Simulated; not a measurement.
# ZrSe2 (2H monolayer): band edges against the vacuum level

How far do hybrids and GW move each band edge of ZrSe2 (2H monolayer) on an absolute scale?

Calculated with an electronic-structure code; density functionals and G0W0, plane waves, PAW, Coulomb interaction cut off across the vacuum.

### Step 1. The starting structure

The cell holds 3 atoms: 1 Zr and 2 Se. Its edges and angles: a = 3.706 Å, b = 3.706 Å, c = 29.900 Å, α = 90.0°, β = 90.0°, γ = 120.0°. Vacuum lies along c.

The structure was relaxed with PBE. The runs that relaxed it are not among those shown. The Coulomb interaction is cut off across the vacuum.

### Step 2. PBE, 6×6×1 mesh

Levels along a band path, at the cheap level, show where the edges lie and whether the meshes to come will hold them.

This step: DFT, PBE, plane waves, PAW; PAW set soft_1.

input.yaml

```yaml
crystal:
  lattice:
    - [3.706453634, 0.0, 0.0]
    - [-1.853226817, 3.209883005, 0.0]
    - [0.0, 0.0, 29.9]
  atoms:
    - { symbol: Zr, position: [0.3333333333, 0.6666666667, 0.5] }
    - { symbol: Se, position: [0.6666666667, 0.3333333333, 0.5564375631] }
    - { symbol: Se, position: [0.6666666667, 0.3333333333, 0.4435624369] }
  periodic: [true, true, false]
kpoints:
  mp_grid: { grid: [6, 6, 1] }
  band_path:
    path:
      - [0, 0, 0]
      - [0.5, 0, 0]
      - [0.3333333333333, 0.3333333333333, 0]
      - [0, 0, 0]
    npoints: 10
hamiltonian:
  xc: pbe
  pseudopotentials: { kind: paw, paw: { folder: soft_1 } }
scf:
  occupations: { method: fermi_dirac, width: 0.02 }
  n_extra_bands: 5
output:
  eigenvalues: true
  forces: true
  stress: true
  write_density: true
  write_potential: true
  elf: true
  volumetric_format: npy
```

Run with:

```bash
$ dft run input.yaml --threads 4 --pin off --max-ram 17510MiB --backend cpu --events-out ev --progress --plain --runs-dir out
```

Numbers of over 12 decimals in the logs are rounded to 6 here.

Output:

```text
scf.n_extra_bands = 5 over 22 filled bands (N_el = 44.0): the run solves 27 bands
Engine: dft, aarch64-unknown-linux-gnu
Pseudopotentials: kind: paw
Pseudopotential: Zr, paw, valence charge 12, recommended cutoff 420 eV (normal), soft_1/Zr.paw
Pseudopotential: Se, paw, valence charge 16, recommended cutoff 420 eV (normal), soft_1/Se.paw
Functional definition: PBE
  parameter kappa = 0.804
  parameter beta = 0.066725
  exchange = pbe_x(kappa = kappa, mu = beta*pi^2/3)
  correlation = pbe_c(beta = beta)
Crystal: 3 atoms, lattice volume = 355.729 Å³
Basis set: ecut = 420 eV, 6999 PW (Γ), exchange–correlation on 50×50×400 points (8 copies of the dense FFT grid, shifted against one another)
Bands: 27, of which v1, the nominal top of the filled ones, is band 22 counted from 1 (21 counted from 0)
Symmetry: 12 space group operations
Space group: P-6m2 (ITA 187), of the structure as read, at distance tolerance 7.1e-5 Å
k-points: 7 of 36 (time reversal used)
Non-local potential: Zr, projectors of the file, l = 0: 3, l = 1: 2, l = 2: 2, l = 3: 1
Non-local potential: Se, projectors of the file, l = 0: 2, l = 1: 2, l = 2: 3, l = 3: 1
PAW form: soft (Blöchl's): semilocal exchange-correlation on the pseudo side does not see the compensation charge
PAW one-centre angular grid: Zr, 590 points (default); XC on 64 Gauss nodes
PAW one-centre angular grid: Se, 590 points (default); XC on 64 Gauss nodes
Initial density: superposition of atomic densities (neutral atoms: chi_scale 0, normalization atom)
Initial wavefunctions: pseudopotential atomic-orbital guess
Functional: x = pbe(κ = 0.804, μ = 0.219515), c = pbe(β = 0.066725)
SCF iter   1: F=—  HF=-15126.159667 eV  |F-HF|=—  |Δ(HF+E_count)|=         —  Δρ=1.80e-2  dr2=1.83e0  ethr=3.10e-3  ⟨swp⟩=13.3  Hψ=1179  notcnv=0
preconditioner: auto → Resta (q_TF=auto, 1.926 Å⁻¹)  ε∞=1.9  [insulator: Δε(μ)=1.320 eV  Ē_g=8.153 eV  σ=0.020 eV  W_gap=1.00  n_scr=18 (ndim 8)  ℏωp=7.9 eV  f_vac=0.757  D(μ)=0.00/eV (n_scr^D=0)  ε∞_Penn≈1.9  vacuum switching on, ρ_ref=4.8e-3 e/Å³]
SCF iter   2: F=—  HF=-15125.758272 eV  |F-HF|=—  |Δ(HF+E_count)|=   4.01e-1  Δρ=8.85e-3  dr2=5.69e-1  ethr=3.10e-3  ⟨swp⟩=4.0  Hψ=420  notcnv=0  defer=7
SCF iter   3: F=—  HF=-15125.707190 eV  |F-HF|=—  |Δ(HF+E_count)|=   5.11e-2  Δρ=5.61e-3  dr2=2.37e-1  ethr=1.29e-3  ⟨swp⟩=3.6  Hψ=339  notcnv=0  defer=7
SCF iter   4: F=—  HF=-15125.674841 eV  |F-HF|=—  |Δ(HF+E_count)|=   3.23e-2  Δρ=1.93e-3  dr2=1.03e-2  ethr=5.38e-4  ⟨swp⟩=3.4  Hψ=356  notcnv=0  defer=6
SCF iter   5: F=—  HF=-15125.675067 eV  |F-HF|=—  |Δ(HF+E_count)|=   2.25e-4  Δρ=2.61e-4  dr2=4.30e-4  ethr=2.34e-5  ⟨swp⟩=3.3  Hψ=366  notcnv=0  defer=6
SCF iter   6: F=—  HF=-15125.675139 eV  |F-HF|=—  |Δ(HF+E_count)|=   7.20e-5  Δρ=1.07e-4  dr2=2.19e-5  ethr=9.78e-7  ⟨swp⟩=3.3  Hψ=371  notcnv=0  defer=6
SCF iter   7: F=—  HF=-15125.675162 eV  |F-HF|=—  |Δ(HF+E_count)|=   2.34e-5  Δρ=1.63e-5  dr2=1.42e-6  ethr=4.97e-8  ⟨swp⟩=4.1  Hψ=479  notcnv=0  defer=6
SCF iter   8: F=-15125.675162 eV  HF=-15125.675162 eV  |F-HF|=2.72e-9  |Δ(HF+E_count)|=   2.68e-7  Δρ=5.91e-6  dr2=7.56e-8  ethr=2.27e-10  ⟨swp⟩=22.3  Hψ=2007  notcnv=0
SCF 1 converged in 8 iterations: F = -15125.675162 eV  dr2 = 7.56e-8
[...]
NSCF: frozen V_eff on 31 k-points
SCF converged after 8 iterations
Free energy (F): -15125.675162 eV
Harris-Foulkes:  -15125.675162 eV  (|F-HF|=2.72e-9)
Internal energy: -15125.675162 eV  (E = F + TS)
E sigma→0 (E₀):  -15125.675162 eV
Fermi energy:    -5.922476 eV
--- Per-component energies (eV) ---
  E_band       = -1527.628532
  E_kinetic    = 536.747126
  E_local      = -90393.301145  (includes V_loc(G=0)·N_el)
  E_nonlocal   = -635.444972
  E_hartree    = 44899.279281
  E_xc         = -325.373014
  E_vxc        = -364.041743  (∫ρ·V_xc dr)
  E_paw        = -7223.628914  (= ΣΔE_a)
  E_vpaw       = -470.174463  (= ΣTr[D̂ρ^β])
  E_aug_tail   = -0.000765  (compensation charges beyond the density's cutoff)
  E_ewald      = 38016.047242
  E_smearing   = -0.000000  (= −TS)
  E_closure    = -0.000000  (closes the sum)
  Σ components = -15125.675162   (vs F -15125.675162, Δ=0.00e0)
--- Forces (eV/Å), atoms counted from 1 ---
  atom   1  Zr     0.00000000    -0.00000000    -0.00000000
  atom   2  Se     0.00000000    -0.00000000    -0.00069336
  atom   3  Se     0.00000000    -0.00000000     0.00069336
  max |Σ_I F_I| component: 7.63e-17 eV/Å
--- 2D stress c σ (N/m, compression-positive) ---
       -0.002934       0.000000       0.000000
        0.000000      -0.002934       0.000000
        0.000000       0.000000       0.000000
  P = ½ c Tr σ = -0.0029 N/m
--- Band table (eV; the first three rows and the last of 7) ---
  k-point 0: bands = [... 18 lower, -7.4938, -6.6790, -6.6003, -6.6003, -4.2903, -2.7575, -2.7575, -2.6267, ... 1 higher]
  k-point 1: bands = [... 18 lower, -7.5617, -7.2824, -7.0136, -6.3892, -4.7492, -2.8733, -2.8367, -2.8148, ... 1 higher]
  k-point 2: bands = [... 18 lower, -8.6397, -7.6268, -6.8844, -6.6372, -5.4702, -2.9096, -2.6155, -2.2528, ... 1 higher]
  k-point 6: bands = [... 18 lower, -8.7587, -8.5635, -7.7989, -6.9168, -4.8085, -3.5147, -1.8066, -1.7622, ... 1 higher]
```

Wall time 3.9 s (4 threads of Arm Neoverse V2, shared host); peak memory 0.64 GiB; 15 s of CPU time.

This step gave:

| Quantity | Value |
| --- | --- |
| filled bands | 22 |
| gap | 0.7959 eV |
| valence top at | k = (0.100, 0.100, 0.000) |
| conduction bottom at | k = (0.400, 0.000, 0.000) |
| least direct gap | 1.096 eV |
| cell height | 29.9 Å |
| thickness between outer atoms | 3.375 Å |
| ionisation potential (top face) | 6.308 eV |
| electron affinity (top face) | 5.512 eV |

The gap is indirect, with the least direct gap 0.30 eV higher.

Table of planar mean of the electrostatic potential energy by height above the sheet's middle:

height above the sheet's middle (Å), planar mean of the electrostatic potential energy (eV) and a bar from the least value:
```
     -5.5        0.0 ##############################
     -5.0        0.0 ##############################
     -4.5        0.0 ##############################
     -4.0        0.0 ##############################
     -3.5       -0.2 ##############################
     -3.0       -0.9 #############################
     -2.5       -4.0 ########################
     -2.0       -6.8 ###################
     -1.5       -7.6 ##################
     -1.0       -9.7 ###############
     -0.5      -14.5 #######
      0.0      -18.7 
      0.5      -14.5 #######
      1.0       -9.7 ###############
      1.5       -7.6 ##################
      2.0       -6.8 ###################
      2.5       -4.0 ########################
      3.0       -0.9 #############################
      3.5       -0.2 ##############################
      4.0        0.0 ##############################
      4.5        0.0 ##############################
      5.0        0.0 ##############################
      5.5        0.0 ##############################
```

### Step 3. HSE06, 6×6×1 mesh

The screened hybrid is the usual rung above semilocal functionals: a quarter of exact exchange, cut off beyond a few ångström.

This step: DFT, HSE06, plane waves, PAW; PAW set soft_1.

input.yaml

```yaml
crystal:
  lattice:
    - [3.706453634, 0.0, 0.0]
    - [-1.853226817, 3.209883005, 0.0]
    - [0.0, 0.0, 29.9]
  atoms:
    - { symbol: Zr, position: [0.3333333333, 0.6666666667, 0.5] }
    - { symbol: Se, position: [0.6666666667, 0.3333333333, 0.5564375631] }
    - { symbol: Se, position: [0.6666666667, 0.3333333333, 0.4435624369] }
  periodic: [true, true, false]
kpoints:
  mp_grid: { grid: [6, 6, 1] }
  band_path:
    path:
      - [0.0, 0.0, 0.0]
      - [0.5, 0.0, 0.0]
      - [0.3333333333, 0.3333333333, 0.0]
      - [0.1, 0.1, 0.0]
      - [0.4, 0.0, 0.0]
      - [0.1666666667, 0.1666666667, 0.0]
    npoints: 1
hamiltonian:
  xc: hse06
  pseudopotentials: { kind: paw, paw: { folder: soft_1 } }
scf:
  occupations: { method: fixed }
  n_extra_bands: 5
  convergence: { dr2_threshold: 1.0e-10 }
output:
  eigenvalues: true
```

Output:

```text
[...]
davidson cushion auto → on  (no smearing: the cushion is to keep the highest requested band from converging to the state above it; pin scf.eigensolver.cushion to override)
Crystal: 3 atoms, lattice volume = 355.729 Å³
Basis set: ecut = 420 eV, 6999 PW (Γ)
Bands: 27, of which v1, the nominal top of the filled ones, is band 22 counted from 1 (21 counted from 0)
Symmetry: 12 space group operations
[...]
k-points: 7 of 36 (time reversal used)
[...]
iter 1 solved again at ethr=4.30e-3 eV; its pass at ethr=1.00e-1 eV (dr2=1.89e0 eV) is discarded
[...]
SCF iter   7: F=-15125.677426 eV  HF=-15125.677428 eV  |F-HF|=2.68e-6  |Δ(HF+E_count)|=   2.21e-5  Δρ=3.83e-5  dr2=5.41e-6  ethr=2.31e-7  ⟨swp⟩=3.9  Hψ=500  notcnv=0
SCF 1 stopped early in 7 iterations: F = -15125.677426 eV  dr2 = 5.41e-6
[...]
NSCF: frozen V_eff on 6 k-points
hybrid SCF converged: 2 outer / 15 inner (+7 warm-up), last move |dexx| = 1.14e-6 eV, tail = 3.77e-8 eV
Stability not checked: this state was not tested for a lower state beside it, because the functional holds exact exchange (a hybrid, or Hartree-Fock), whose exchange loop this test does not read (fock_operator; see scf.lower_state_search)
Free energy (F): -15131.228711 eV
Frozen-core exchange: fock
[...]
Internal energy: -15131.228711 eV  (E = F + TS)
E sigma→0 (E₀):  -15131.228711 eV
Fermi energy:    -7.044558 eV
[...]
--- Band table (eV; the first three rows and the last of 7) ---
  k-point 0: bands = [... 18 lower, -8.1923, -7.3428, -7.2466, -7.2466, -3.9753, -2.5849, -2.5849, -2.3060, ... 1 higher]
  k-point 1: bands = [... 18 lower, -8.3160, -7.9752, -7.7090, -7.0452, -4.5049, -2.6823, -2.4995, -2.4956, ... 1 higher]
  k-point 2: bands = [... 18 lower, -9.5293, -8.4056, -7.5750, -7.3192, -5.3439, -2.5545, -2.1793, -1.9966, ... 1 higher]
  k-point 6: bands = [... 18 lower, -9.6558, -9.4544, -8.6129, -7.6394, -4.6240, -3.1103, -1.4740, -1.3542, ... 1 higher]
  the weakly bound empty levels are not read free of the cell's end (exact_exchange)
```

Run time: 84 s. Hardware: 4 threads; peak memory 4.9 GiB; 5.3 min of CPU time.

This step gave:

- gap: 1.534 eV
- valence top at: k = (0.100, 0.100, 0.000)
- conduction bottom at: k = (0.400, 0.000, 0.000)
- least direct gap: 1.933 eV
- cell height: 29.9 Å
- thickness between outer atoms: 3.375 Å
- ionisation potential (top face): 6.959 eV
- electron affinity (top face): 5.425 eV
- exact-exchange fraction: 0.25

The gap stands +0.74 eV against PBE.

### Step 4. PBE0, 6×6×1 mesh

PBE0 keeps its quarter of exact exchange at all distances, which suits crystals with ε∞ near 4 best.

This step: DFT, PBE0, plane waves, PAW; PAW set soft_1.

input.yaml: that of step 3 with these lines changed.

```diff
@@ -22,3 +22,3 @@
 hamiltonian:
-  xc: hse06
+  xc: pbe0
   pseudopotentials: { kind: paw, paw: { folder: soft_1 } }
@@ -27,3 +27,2 @@
   n_extra_bands: 5
-  convergence: { dr2_threshold: 1.0e-10 }
 output:
```

Output:

```text
[...]
Crystal: 3 atoms, lattice volume = 355.729 Å³
Basis set: ecut = 420 eV, 6999 PW (Γ)
Bands: 27, of which v1, the nominal top of the filled ones, is band 22 counted from 1 (21 counted from 0)
Symmetry: 12 space group operations
[...]
k-points: 7 of 36 (time reversal used)
[...]
k-point 0: bands = [... 18 lower, -8.5769, -7.7118, -7.6006, -7.6006, -3.6100, -2.2375, -2.2375, -1.9288, ... 1 higher]
  k-point 1: bands = [... 18 lower, -8.6994, -8.3533, -8.0760, -7.4045, -4.1449, -2.3389, -2.1282, -2.1268, ... 1 higher]
  k-point 2: bands = [... 18 lower, -9.9323, -8.7903, -7.9357, -7.6912, -5.0053, -2.1855, -1.8057, -1.6397, ... 1 higher]
  k-point 6: bands = [... 18 lower, -10.0656, -9.8490, -9.0042, -8.0222, -4.2587, -2.7386, -1.1110, -0.9772, ... 1 higher]
  the weakly bound empty levels are not read free of the cell's end (exact_exchange)
[key lines of the parts left out:]
Free energy (F): -15130.811599 eV
Fermi energy:    -7.404472 eV
```

It took 83 s on 4 threads; peak memory 4.9 GiB; 5.2 min of CPU time.

Numbers from this step:

| Property | Result |
| --- | --- |
| gap | 2.219 eV |
| valence top at | k = (0.100, 0.100, 0.000) |
| conduction bottom at | k = (0.400, 0.000, 0.000) |
| least direct gap | 2.645 eV |
| ionisation potential (top face) | 7.313 eV |
| electron affinity (top face) | 5.094 eV |

The gap stands +1.42 eV against PBE.

(Part 1 of 2 ends here.)

[Paths, hosts, dates, memory and timing lines, banners, echoed tables and standing remarks are left out of the program output.]

[Logs are printed without paths, hosts, clocks, repeated set-up lines and the standing remarks that a program may print on its own settings, such as how far it seeks lower states.]

[Runs of the session that timed out or met a known fault of the program may be left out.]

[Cells called generated may have been cut or substituted from an entry of the Crystallography Open Database or the Materials Project.]

[Hosts, paths, dates, database ids (printed as entryN), source tags and the programs' standing remarks are cut or masked in the printed files.]
